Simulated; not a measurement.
# The Bi2Te3 quintuple layer monolayer between two gates

How does the Bi2Te3 quintuple layer monolayer take up charge from its gate?

Main program and level: unnamed code; plane-wave DFT, PBE-D3(BJ), built-in PAW.

**1. Starting point**

The cell holds 5 atoms: 3 Te and 2 Bi. Its edges and angles: a = 4.440 Å, b = 4.440 Å, c = 45.400 Å, α = 90.0°, β = 90.0°, γ = 120.0°. Vacuum lies along c.

**2. Relaxation**

The starting cell is a guess, so the in-plane lattice and the atoms are relaxed first, with the slab cut off from its images along the normal.

File input.yaml:

```yaml
crystal:
  lattice:
    - [4.44, 0.0, 0.0]
    - [-2.22, 3.8451527928, 0.0]
    - [0.0, 0.0, 45.4000000022]
  atoms:
    - { symbol: Te, position: [0.3333333333, 0.6666666667, 0.4207048458] }
    - { symbol: Bi, position: [0.6666666667, 0.3333333333, 0.4570484581] }
    - { symbol: Te, position: [0.0, 0.0, 0.5] }
    - { symbol: Bi, position: [0.3333333333, 0.6666666667, 0.5429515419] }
    - { symbol: Te, position: [0.6666666667, 0.3333333333, 0.5792951542] }
  periodic: [true, true, false]
kpoints:
  mp_grid: { grid: [12, 12, 1] }
hamiltonian:
  xc: pbe
  dispersion: d3bj
scf:
  occupations: { method: fermi_dirac, width: 0.05 }
  convergence: { dr2_threshold: 1.0e-09 }
relax:
  f_tol: 0.004
  max_steps: 90
  cell: {}
output:
  write_potential: true
  write_density: true
  volumetric_format: npy
```

On the command line:

```bash
$ dft run input.yaml --threads 4 --pin off --max-ram 12288MiB --backend cpu --events-out ev --progress --plain --runs-dir out
```

Numbers of over 12 decimals in the logs are rounded to 6 here.

Log:

```text
Warning: relax.cell: scf.convergence.dr2_threshold = 1e-9 eV is looser than the 1.69010275792e-10 eV advised for a relaxation that steers and ends on the stress (1e-10 eV for each atom of the cell: 5, times the square of relax.cell.stress_2d_tol = 0.05 N/m over 17.2 Å (the atoms' height at the walk's start and 5 Å past either face), 2.907e-2 GPa, over a crystal's default 0.05). What an SCF threshold leaves in a stress goes as its square root, and in the free energy as the threshold itself, and one threshold admits the most on a small cell: [figures from the program's tests cut] Set scf.convergence.dr2_threshold to 1.69010275792e-10 eV or tighter. [rest of the remark cut]
Engine: dft, aarch64-unknown-linux-gnu
Pseudopotentials: kind: paw
Pseudopotential: Te, paw, valence charge 16, recommended cutoff 420 eV (normal), Te.paw
Pseudopotential: Bi, paw, valence charge 15, recommended cutoff 420 eV (normal), Bi.paw
Functional definition: PBE
  parameter kappa = 0.804
  parameter beta = 0.066725
  exchange = pbe_x(kappa = kappa, mu = beta*pi^2/3)
  correlation = pbe_c(beta = beta)
Crystal: 5 atoms, lattice volume = 775.091 Å³
Basis set: ecut = 420 eV, 15253 PW (Γ), exchange–correlation on 60×60×640 points (8 copies of the dense FFT grid, shifted against one another)
Bands: 47, of which v1, the nominal top of the filled ones, is band 39 counted from 1 (38 counted from 0)
Symmetry: 12 space group operations
Space group: P-3m1 (ITA 164), of the structure as read, at distance tolerance 9.2e-5 Å
k-points: 19 of 144
Non-local potential: Te, projectors of the file, l = 0: 2, l = 1: 2, l = 2: 2, l = 3: 2
Non-local potential: Bi, projectors of the file, l = 0: 2, l = 1: 2, l = 2: 2, l = 3: 2
PAW form: soft (Blöchl's): semilocal exchange-correlation on the pseudo side does not see the compensation charge
PAW one-centre angular grid: Te, 590 points (default); XC on 64 Gauss nodes
PAW one-centre angular grid: Bi, 590 points (default); XC on 64 Gauss nodes
Initial density: superposition of atomic densities (neutral atoms: chi_scale 0, normalization atom), corrected by the library's trained network
Initial wavefunctions: pseudopotential atomic-orbital guess
Functional: x = pbe(κ = 0.804, μ = 0.219515), c = pbe(β = 0.066725)
SCF iter   1: F=—  HF=-45735.836086 eV  |F-HF|=—  |Δ(HF+E_count)|=         —  Δρ=8.07e-4  dr2=6.33e-2  ethr=1.77e-3  ⟨swp⟩=20.0  Hψ=6012  notcnv=0  defer=3
preconditioner: auto → Resta (q_TF=auto, 1.861 Å⁻¹)  ε∞=1.7  [insulator: Δε(μ)=0.772 eV  Ē_g=8.364 eV  σ=0.050 eV  W_gap=1.00  n_scr=104 (ndim 8)  ℏωp=7.1 eV  f_vac=0.755  D(μ)=0.00/eV (n_scr^D=0)  ε∞_Penn≈1.7  vacuum switching on, ρ_ref=5.1e-3 e/Å³]
SCF iter   2: F=—  HF=-45735.855078 eV  |F-HF|=—  |Δ(HF+E_count)|=   1.90e-2  Δρ=1.51e-3  dr2=2.18e-1  ethr=8.11e-5  ⟨swp⟩=5.2  Hψ=2343  notcnv=0  defer=24
SCF iter   3: F=—  HF=-45735.832236 eV  |F-HF|=—  |Δ(HF+E_count)|=   2.28e-2  Δρ=2.09e-4  dr2=4.49e-4  ethr=8.11e-5  ⟨swp⟩=3.6  Hψ=1271  notcnv=0  defer=24
SCF iter   4: F=—  HF=-45735.833053 eV  |F-HF|=—  |Δ(HF+E_count)|=   8.16e-4  Δρ=1.02e-4  dr2=9.46e-5  ethr=5.76e-7  ⟨swp⟩=3.7  Hψ=1985  notcnv=0  defer=24
SCF iter   5: F=—  HF=-45735.833206 eV  |F-HF|=—  |Δ(HF+E_count)|=   1.54e-4  Δρ=4.18e-5  dr2=1.12e-5  ethr=1.21e-7  ⟨swp⟩=2.8  Hψ=1551  notcnv=0  defer=24
SCF iter   6: F=—  HF=-45735.833240 eV  |F-HF|=—  |Δ(HF+E_count)|=   3.35e-5  Δρ=8.57e-6  dr2=1.16e-6  ethr=1.44e-8  ⟨swp⟩=3.0  Hψ=1730  notcnv=0  defer=24
SCF iter   7: F=—  HF=-45735.833395 eV  |F-HF|=—  |Δ(HF+E_count)|=   1.55e-4  Δρ=2.51e-6  dr2=7.35e-8  ethr=1.49e-9  ⟨swp⟩=3.3  Hψ=1995  notcnv=0  defer=24
SCF iter   8: F=—  HF=-45735.833395 eV  |F-HF|=—  |Δ(HF+E_count)|=   1.36e-7  Δρ=7.86e-7  dr2=6.25e-9  ethr=9.43e-11  ⟨swp⟩=2.9  Hψ=1770  notcnv=0  defer=24
SCF iter   9: F=-45735.833395 eV  HF=-45735.833395 eV  |F-HF|=1.85e-9  |Δ(HF+E_count)|=   1.49e-8  Δρ=2.03e-7  dr2=4.08e-10  ethr=1.28e-12  ⟨swp⟩=12.8  Hψ=7242  notcnv=0
SCF 1 converged in 9 iterations: F = -45735.833395 eV  dr2 = 4.08e-10
  greatest PAW one-centre occupation: 0.998 electrons in one spin orbital (limit 2), on the Te atom at site 4 (counted from 0), in its partial waves of l = 2
relax step   1: F+E_penalty+E_count = -45735.83339470 eV  Δ(F+E_penalty+E_count) = +0.000e0 eV  max|allowed force component| = 2.955e-1 eV/Å  Δτ_max = 0.0000 Å  P = -0.192 N/m  Ω = 775.091 Å³  fix = [c, alpha, beta]  reactions: c +0.000 N/m  (9 SCF iters, accepted)
Crystal: 5 atoms, lattice volume = 762.653 Å³
Basis set: ecut = 420 eV, 15037 PW (Γ), exchange–correlation on 60×60×640 points (8 copies of the dense FFT grid, shifted against one another)
Initial density: handed on by an earlier stage of this run
Initial wavefunctions: those handed on with the density
iter 1 solved again at ethr=3.57e-5 eV; its pass at ethr=3.10e-3 eV (dr2=2.79e-2 eV) is discarded
SCF iter   1: F=—  HF=-45735.871264 eV  |F-HF|=—  |Δ(HF+E_count)|=         —  Δρ=2.23e-3  dr2=2.79e-2  ethr=3.57e-5  ⟨swp⟩=3.5  Hψ=6267  notcnv=0  defer=1
preconditioner: auto → Resta (q_TF=auto, 1.866 Å⁻¹)  ε∞=1.8  [insulator: Δε(μ)=1.019 eV  Ē_g=8.215 eV  σ=0.050 eV  W_gap=1.00  n_scr=104 (ndim 8)  ℏωp=7.1 eV  f_vac=0.746  D(μ)=0.00/eV (n_scr^D=0)  ε∞_Penn≈1.8  vacuum switching on, ρ_ref=4.9e-3 e/Å³]
SCF iter   2: F=—  HF=-45735.869975 eV  |F-HF|=—  |Δ(HF+E_count)|=   1.29e-3  Δρ=1.21e-3  dr2=1.35e-2  ethr=3.57e-5  ⟨swp⟩=2.8  Hψ=1473  notcnv=0
SCF iter   3: F=—  HF=-45735.874148 eV  |F-HF|=—  |Δ(HF+E_count)|=   4.17e-3  Δρ=7.29e-4  dr2=4.26e-2  ethr=1.73e-5  ⟨swp⟩=3.5  Hψ=1656  notcnv=0  defer=1  recentre
SCF iter   4: F=—  HF=-45735.870262 eV  |F-HF|=—  |Δ(HF+E_count)|=   3.89e-3  Δρ=2.25e-4  dr2=4.86e-4  ethr=1.73e-5  ⟨swp⟩=2.5  Hψ=1248  notcnv=0
SCF iter   5: F=—  HF=-45735.870374 eV  |F-HF|=—  |Δ(HF+E_count)|=   1.12e-4  Δρ=7.66e-5  dr2=3.63e-5  ethr=6.23e-7  ⟨swp⟩=2.9  Hψ=1653  notcnv=0
SCF iter   6: F=—  HF=-45735.870408 eV  |F-HF|=—  |Δ(HF+E_count)|=   3.38e-5  Δρ=1.56e-5  dr2=1.73e-6  ethr=4.65e-8  ⟨swp⟩=2.7  Hψ=1720  notcnv=0
SCF iter   7: F=—  HF=-45735.870563 eV  |F-HF|=—  |Δ(HF+E_count)|=   1.55e-4  Δρ=5.78e-6  dr2=1.39e-7  ethr=2.22e-9  ⟨swp⟩=3.7  Hψ=2004  notcnv=0
SCF iter   8: F=—  HF=-45735.870563 eV  |F-HF|=—  |Δ(HF+E_count)|=   2.07e-7  Δρ=8.89e-7  dr2=6.03e-9  ethr=1.79e-10  ⟨swp⟩=2.7  Hψ=1659  notcnv=0
SCF iter   9: F=-45735.870563 eV  HF=-45735.870563 eV  |F-HF|=3.35e-10  |Δ(HF+E_count)|=   8.39e-9  Δρ=1.98e-7  dr2=2.68e-10  ethr=1.28e-12  ⟨swp⟩=12.8  Hψ=7032  notcnv=0
SCF 2 converged in 9 iterations: F = -45735.870563 eV  dr2 = 2.68e-10
[...]
SCF iter   4: F=—  HF=-45735.886205 eV  |F-HF|=—  |Δ(HF+E_count)|=   2.28e-5  Δρ=5.81e-5  dr2=3.51e-5  ethr=5.16e-7  ⟨swp⟩=1.9  Hψ=1068  notcnv=0
SCF iter   5: F=—  HF=-45735.886246 eV  |F-HF|=—  |Δ(HF+E_count)|=   4.14e-5  Δρ=1.24e-5  dr2=1.13e-6  ethr=4.49e-8  ⟨swp⟩=2.4  Hψ=1283  notcnv=0
SCF iter   6: F=—  HF=-45735.886396 eV  |F-HF|=—  |Δ(HF+E_count)|=   1.50e-4  Δρ=2.37e-6  dr2=3.24e-8  ethr=1.45e-9  ⟨swp⟩=3.1  Hψ=1740  notcnv=0
SCF iter   7: F=—  HF=-45735.886396 eV  |F-HF|=—  |Δ(HF+E_count)|=   3.73e-8  Δρ=6.33e-7  dr2=3.57e-9  ethr=4.15e-11  ⟨swp⟩=3.1  Hψ=1842  notcnv=0
SCF iter   8: F=-45735.886396 eV  HF=-45735.886396 eV  |F-HF|=3.71e-10  |Δ(HF+E_count)|=   3.84e-9  Δρ=1.73e-7  dr2=2.71e-10  ethr=1.28e-12  ⟨swp⟩=11.9  Hψ=6774  notcnv=0
SCF 3 converged in 8 iterations: F = -45735.886396 eV  dr2 = 2.71e-10
relax step   3: F+E_penalty+E_count = -45735.88639585 eV  Δ(F+E_penalty+E_count) = -1.583e-2 eV  max|allowed force component| = 4.438e-2 eV/Å  Δτ_max = 0.0275 Å  P = -0.583 N/m  Ω = 755.479 Å³  energy of the carried Pulay correction = +7.677e-4 eV  fix = [c, alpha, beta]  reactions: c -0.000 N/m  (8 SCF iters, accepted)
[...]
relax step   4: F+E_penalty+E_count = -45735.89040007 eV  Δ(F+E_penalty+E_count) = -4.004e-3 eV  max|allowed force component| = 1.289e-2 eV/Å  Δτ_max = 0.0111 Å  P = -0.019 N/m  Ω = 746.436 Å³  energy of the carried Pulay correction = +1.128e-3 eV  fix = [c, alpha, beta]  reactions: c -0.000 N/m  (7 SCF iters, accepted)
[...]
relax step   5: F+E_penalty+E_count = -45735.89053849 eV  Δ(F+E_penalty+E_count) = -1.384e-4 eV  max|allowed force component| = 2.001e-3 eV/Å  Δτ_max = 0.0064 Å  P = +0.003 N/m  Ω = 745.225 Å³  energy of the carried Pulay correction = +1.177e-3 eV  fix = [c, alpha, beta]  reactions: c +0.000 N/m  (7 SCF iters, accepted)
Initial wavefunctions: pseudopotential atomic-orbital guess (no wavefunctions were taken with the density)
iter 1 solved again at ethr=2.38e-6 eV; its pass at ethr=3.10e-3 eV (dr2=1.86e-3 eV) is discarded
SCF iter   1: F=—  HF=-45735.889186 eV  |F-HF|=—  |Δ(HF+E_count)|=         —  Δρ=2.19e-5  dr2=6.44e-7  ethr=2.38e-6  ⟨swp⟩=5.0  Hψ=8623  notcnv=0
eigensolver tolerance schedule: the retry pair's looser diagonalisation over-reported the residual by 2881.34 of it (diagonalisation noise at an unbounded share of the residual, at the tolerance the schedule requests for it); recorded, not acted on — ethr = c·dr2/N_el stays at c = 1.0e-1
preconditioner: auto → Resta (q_TF=auto, 1.873 Å⁻¹)  ε∞=1.7  [insulator: Δε(μ)=1.069 eV  Ē_g=8.315 eV  σ=0.050 eV  W_gap=1.00  n_scr=104 (ndim 8)  ℏωp=7.2 eV  f_vac=0.747  D(μ)=0.00/eV (n_scr^D=0)  ε∞_Penn≈1.7  vacuum switching on, ρ_ref=5.0e-3 e/Å³]
SCF iter   2: F=—  HF=-45735.889374 eV  |F-HF|=—  |Δ(HF+E_count)|=   1.88e-4  Δρ=1.01e-5  dr2=1.31e-7  ethr=8.26e-10  ⟨swp⟩=5.5  Hψ=3048  notcnv=0
SCF iter   3: F=—  HF=-45735.889375 eV  |F-HF|=—  |Δ(HF+E_count)|=   2.27e-7  Δρ=2.25e-6  dr2=2.12e-8  ethr=1.69e-10  ⟨swp⟩=3.4  Hψ=1836  notcnv=0
SCF iter   4: F=—  HF=-45735.889375 eV  |F-HF|=—  |Δ(HF+E_count)|=   6.44e-9  Δρ=6.67e-7  dr2=6.73e-9  ethr=2.72e-11  ⟨swp⟩=3.7  Hψ=1790  notcnv=0
SCF iter   5: F=—  HF=-45735.889375 eV  |F-HF|=—  |Δ(HF+E_count)|=   2.20e-9  Δρ=4.45e-7  dr2=1.47e-8  ethr=8.63e-12  ⟨swp⟩=3.2  Hψ=1544  notcnv=0
SCF iter   6: F=—  HF=-45735.889375 eV  |F-HF|=—  |Δ(HF+E_count)|=   1.63e-9  Δρ=1.81e-7  dr2=1.34e-9  ethr=8.63e-12  ⟨swp⟩=1.4  Hψ=935  notcnv=0
SCF iter   7: F=-45735.889375 eV  HF=-45735.889375 eV  |F-HF|=3.64e-10  |Δ(HF+E_count)|=  1.75e-10  Δρ=4.64e-8  dr2=3.15e-11  ethr=1.28e-12  ⟨swp⟩=16.9  Hψ=7085  notcnv=0
SCF 6 converged in 7 iterations: F = -45735.889375 eV  dr2 = 3.15e-11
  greatest PAW one-centre occupation: 0.998 electrons in one spin orbital (limit 2), on the Te atom at site 2 (counted from 0), in its partial waves of l = 2
relax step   6: F+E_penalty+E_count = -45735.88937457 eV  Δ(F+E_penalty+E_count) = +1.164e-3 eV  max|allowed force component| = 2.098e-3 eV/Å  Δτ_max = 0.0000 Å  P = +0.002 N/m  Ω = 745.225 Å³  fix = [c, alpha, beta]  reactions: c +0.000 N/m  stress off target by 2.39e-3 N/m on what of the cell is left free  SCF on the basis re-selected at this cell (its energy is not comparable with the rows above)  (7 SCF iters)
basis re-selected at this cell: Δ(F+E_penalty+E_count) = +1.164e-3 eV, ΔP = -0.001 N/m vs the last step (what re-selecting the basis moved, of the pressure what is left beyond the Pulay correction that the steps carried, after the strain that the cell walked since its last selection, with what the two solves' SCF thresholds leave and, on support functions, any second-order correction that the steps lacked; it is no m [...]
WARN: The output density's exchange-correlation potential varies sharply where the density is thin. Do not read a vacuum level from v_tot or v_xc, or from such a field of the output density. On a cell that repeats whose density bears no net charge and no dipole along the vacuum's axis use v_es (v_loc + v_h of the components); under efield.dipole_correction with no amplitude use v_es + v_field, which holds any externa [...]
SCF converged after 7 iterations
Free energy (F): -45735.889375 eV
Harris-Foulkes:  -45735.889375 eV  (|F-HF|=3.64e-10)
Internal energy: -45735.889372 eV  (E = F + TS)
E sigma→0 (E₀):  -45735.889373 eV
Entropy (-TS):   -0.000002 eV (-0.000 meV/atom)
Fermi energy:    -4.774382 eV
--- Per-component energies (eV) ---
  E_band       = -2087.039463
  E_kinetic    = 1143.718387
  E_local      = -280162.039526  (includes V_loc(G=0)·N_el)
  E_nonlocal   = 192.042739
  E_hartree    = 139526.124767
  E_xc         = -675.987648
  E_vxc        = -601.127206  (∫ρ·V_xc dr)
  E_paw        = -35312.705443  (= ΣΔE_a)
  E_vpaw       = -1711.883053  (= ΣTr[D̂ρ^β])
  E_aug_tail   = -0.001417  (compensation charges beyond the density's cutoff)
  E_ewald      = 129554.740891
  E_disp       = -1.782122  (pairwise vdW)
  E_smearing   = -0.000002  (= −TS)
  E_closure    = 0.000000  (closes the sum)
  Σ components = -45735.889375   (vs F -45735.889375, Δ=0.00e0)
--- Forces (eV/Å), atoms counted from 1 ---
  atom   1  Te    -0.00000000     0.00000000    -0.00209762
  atom   2  Bi     0.00000000    -0.00000000     0.00093257
  atom   3  Te    -0.00000000    -0.00000000     0.00000000
  atom   4  Bi    -0.00000000     0.00000000    -0.00093257
  atom   5  Te     0.00000000    -0.00000000     0.00209762
  max |Σ_I F_I| component: 9.25e-18 eV/Å
--- 2D stress c σ (N/m, compression-positive) ---
        0.002394       0.000000      -0.000000
        0.000000       0.002394      -0.000000
       -0.000000      -0.000000       0.000000
  P = ½ c Tr σ = 0.0024 N/m
--- Band table (eV; the first three rows and the last of 19) ---
  k-point 0: bands = [... 35 lower, -6.1967, -5.8194, -5.6664, -5.6664, -4.3237, -3.7679, -3.7679, -2.9409, ... 4 higher]
  k-point 1: bands = [... 35 lower, -6.2495, -5.7494, -5.6281, -5.3976, -4.0998, -3.6738, -3.6568, -2.9672, ... 4 higher]
  k-point 2: bands = [... 35 lower, -6.5450, -5.7521, -5.6236, -5.4184, -3.8809, -3.4194, -3.3370, -2.5749, ... 4 higher]
  k-point 18: bands = [... 35 lower, -7.6760, -6.5466, -5.8307, -5.8307, -3.4650, -2.7946, -2.7946, -1.5100, ... 4 higher]
  the weakly bound empty levels are not read free of the cell's end (no_gap_told)
--- Relaxed structure (5 steps of the walk, 5 accepted, 1 SCFs on fresh bases) ---
  F+E_penalty+E_count = -45735.88937457 eV   max|allowed force component| = 2.098e-3 eV/Å   (the final SCF, on the basis selected at the relaxed cell)
  cell:  # Å, volume = 745.2253 Å³
    - [4.353620, 0.0, 0]
    - [-2.176810, 3.770346, 0]
    - [0, 0, 45.4000000022]
  atoms:
    - { symbol: Te, position: [0.333333, 0.666667, 0.416646] }
    - { symbol: Bi, position: [0.666667, 0.333333, 0.454921] }
    - { symbol: Te, position: [0, 0, 0.500000] }
    - { symbol: Bi, position: [0.333333, 0.666667, 0.545079] }
    - { symbol: Te, position: [0.666667, 0.333333, 0.583354] }
```

It took 71 s on 4 threads of Arm Neoverse V1, shared host; peak memory 1.6 GiB.

Step by step:

```tsv
step	energy less that of the first step (eV)	largest force component (eV/Å)	volume (Å³)
1	0.0000	0.2955	775.09
2	-0.0372	0.2159	762.65
3	-0.0530	0.0444	755.48
4	-0.0570	0.0129	746.44
5	-0.0571	0.0020	745.23
6*	-0.0560	0.0021	745.23
```

Relaxation steps marked * repeat the geometry before them on a plane-wave basis chosen anew for their cell, so energy and pressure can jump there.

Forces are held to the 12 operations that the run works with; a distortion that breaks them can't arise in this run.

```tsv
cell as run	before	after	change
a (Å)	4.440	4.354	-1.9 %
b (Å)	4.440	4.354	-1.9 %
```

The atoms that moved most (Å, along periodic axes as changes of fractional coordinates times the final cell, across vacuum about the mean position):

```tsv
atom	dx	dy	dz	length
Te1	0.000	0.000	-0.184	0.184
Te5	0.000	0.000	0.184	0.184
Bi2	0.000	0.000	-0.097	0.097
Bi4	0.000	0.000	0.097	0.097
```

Final coordinates:

```xyz
5
Lattice="4.3536 0.0000 0.0000 -2.1768 3.7703 0.0000 0.0000 0.0000 45.4000" Properties=species:S:1:pos:R:3
Te    0.0000    2.5136   18.9157
Bi    2.1768    1.2568   20.6534
Te    0.0000    0.0000   22.7000
Bi    0.0000    2.5136   24.7466
Te    2.1768    1.2568   26.4843
```

The lattice constant a goes from 4.440 to 4.354 Å.

(Part 1 of 4 ends here.)

[Logs are printed without paths, hosts, clocks, repeated set-up lines and the standing remarks that a program may print on its own settings, such as how far it seeks lower states.]

[Hosts, paths, dates, database ids (printed as entryN), source tags and the programs' standing remarks are cut or masked in the printed files.]

[Maps of the electrostatic potential energy from the program leave out the sawtooth potential of an applied field or a dipole correction, so their vacuum need not be flat; planar profiles and work functions include it.]
